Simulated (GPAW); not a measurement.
# Calculated records

## VI3 monolayer: simulated STM images

The cell holds 8 atoms: 6 I and 2 V. Cell: a = 7.134 Å, b = 7.134 Å, c = 19.184 Å, α = 90.0°, β = 90.0°, γ = 120.0°. Vacuum lies along c.

```
method                    : GPAW, PAW setups; slab in vacuum (and 1 further level or step)
program                   : GPAW 26.7.0
settings of one run       : mode pw, cutoff 400 eV, PBE, k mesh (6, 6), fermi-dirac smearing, smearing width 0.05 eV, nbands 160, dipole on, probe 5.8 Å, height 3 Å, vac 8 Å, STM (-0.5, 0.5) V, collinear spin, starting moments 0 0 0 1 1 0 0 0 μB
cost                      : 2 runs, 2.2 h in all on 1 thread of Arm Neoverse V1, shared host (the runs of this entry)
notes                     : One magnetic start was tried; another order may lie lower. The layer’s cell and atoms come from the relaxation; spin-orbit coupling and temperature are left out.
work function, both faces : 5.32 eV
dipole along the normal   : 0.0015 e Å, near the numerical noise
corrugation at -0.5 V     : 1.72 Å
corrugation at 0.5 V      : 0.745 Å
```

The corrugation at constant current is largest at -0.5 V, where the tip height varies by 1.7 Å over the cell. Negative sample bias images filled states, positive bias empty ones. The images are of Tersoff-Hamann type: an s-wave tip, no tip-sample forces, heights closer than in a microscope.

[Logs are printed without paths, hosts, clocks, repeated set-up lines and the standing remarks that a program may print on its own settings, such as how far it seeks lower states.]

[Hosts, paths, dates, database ids (printed as entryN), source tags and the programs' standing remarks are cut or masked in the printed files.]
